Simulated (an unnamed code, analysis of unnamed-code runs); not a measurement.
# Calculated records

Some values are withheld and marked by numbers in brackets.

**Vibrations at H_O in Li2O (Fm-3m)**

The cell holds 96 atoms: 64 Li, 31 O and 1 H. Cell: a = 9.146 Å, b = 9.146 Å, c = 9.146 Å, α = 90.0°, β = 90.0°, γ = 90.0°. It derives from Li2O (space group Fm-3m). Nearest the centre at fractional (0.500, 0.500, 0.500): H93 at 0.01 Å, Li4 at 2.11 Å, Li31 at 2.11 Å, Li20 at 2.12 Å, Li39 at 2.12 Å, Li54 at 2.12 Å, Li73 at 2.12 Å, Li62 at 2.13 Å. The cell carries charge +1.

* method: plane-wave PAW DFT, r2SCAN; finite-displacement force constants among the atoms nearest to a defect, the others at rest
* program: unnamed code
* settings: cutoff 500 eV, 1×1×1 k-mesh, smearing width 0.01 eV, host energy dense -327.399 eV/atom, host miss at planned k 0.00194921 eV/atom, planned k 1x1x1 Gamma-centred, sites displaced 9, cell from the host's, relaxed in a run of its own
* cost: 1 run, 8 min in all on 4 threads of Arm Neoverse V2, shared host (the runs of this entry)
* notes: One k-point samples the zone, so gaps and level spacings can miss the band edges. The program’s warnings: xc grid below advised for finite displacements. Limits: harmonic modes at zero temperature, the far atoms held, one cell of 96 atoms sampled at the zone centre, and r2SCAN’s own bond lengths, which move frequencies by a few per cent. The run warns that the grid of the exchange–correlation energy is coarse for finite displacements.
* atoms displaced: 9
* highest modes: [2]
* highest mode lies on: [1]

**Question.** What are the withheld values?

[1] highest mode lies on (Li64HO31 (H_O)): H93, share 0.94. The highest mode among the displaced atoms lies at 860 cm⁻¹, with a share of 0.94 on H93.
[2] highest modes (Li64HO31 (H_O)): 860, 860, 859, 610 (2 modes) cm⁻¹. The highest mode among the displaced atoms lies at 860 cm⁻¹, with a share of 0.94 on H93.

[Hosts, paths, dates, database ids (printed as entryN), source tags and the programs' standing remarks are cut or masked in the printed files.]
